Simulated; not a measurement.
```
! title: Simulated STM of Cu(110)-(1x2)-As, longbridge site
! method: plane-wave DFT, PBE-D3(BJ), built-in PAW; Tersoff-Hamann images (and 3 further levels or steps)
! program: unnamed code
! settings of one run: cutoff 420 eV, 8×24×1 k-mesh, Fermi-Dirac occupations, smearing width 0.05 eV, surface Cu(110)-(1x2)-As, longbridge site, biases (-0.05, -0.4, -1.2, 0.05, 0.4, 1.2) V, heights (2.5, 4) Å
! cost: 6 runs, 24 min in all on 4 threads of Arm Neoverse V1, shared host (the runs of this entry)
! notes: The program’s warnings: xc potential rough in thin density. Windows of 0.1 eV or less hold few states of the mesh, so their images are sensitive to sampling. The in-plane cell was held at the value typed in, not relaxed. Spin-orbit coupling is left out.
! work function: 4.52 eV
! filled states, sample bias -0.05 V, setpoint the mean density at 4 Å: corrugation 0.81 Å, highest over As
! filled states, sample bias -0.4 V, setpoint the mean density at 4 Å: corrugation 1.1 Å, highest over As
! filled states, sample bias -1.2 V, setpoint the mean density at 4 Å: corrugation 1.1 Å, highest over As
! empty states, sample bias +0.05 V, setpoint the mean density at 2.5 Å: corrugation 1.4 Å, highest over As
! empty states, sample bias +0.05 V, setpoint the mean density at 4 Å: corrugation 0.72 Å, highest over As
! empty states, sample bias +0.4 V, setpoint the mean density at 4 Å: corrugation 0.97 Å, highest over As
! empty states, sample bias +1.2 V, setpoint the mean density at 2.5 Å: corrugation 1.3 Å, highest over As
! empty states, sample bias +1.2 V, setpoint the mean density at 4 Å: corrugation 1.0 Å, highest over As
CELL_PARAMETERS angstrom
7.22000 0.00000 0.00000
0.00000 2.55266 0.00000
0.00000 0.00000 23.92027
ATOMIC_POSITIONS crystal
Cu 0.00000 0.00000 0.35535
Cu 0.50000 0.00000 0.35535
Cu 0.25000 0.50000 0.40870
Cu 0.75000 0.50000 0.40870
Cu 0.00505 0.00000 0.46082
Cu 0.49495 0.00000 0.46082
Cu 0.25000 0.50000 0.51810
Cu 0.75000 0.50000 0.51072
Cu 0.97374 0.00000 0.56595
Cu 0.52626 0.00000 0.56595
As 0.25000 0.00000 0.61965
```

[Logs are printed without paths, hosts, clocks, repeated set-up lines and the standing remarks that a program may print on its own settings, such as how far it seeks lower states.]

[Hosts, paths, dates, database ids (printed as entryN), source tags and the programs' standing remarks are cut or masked in the printed files.]
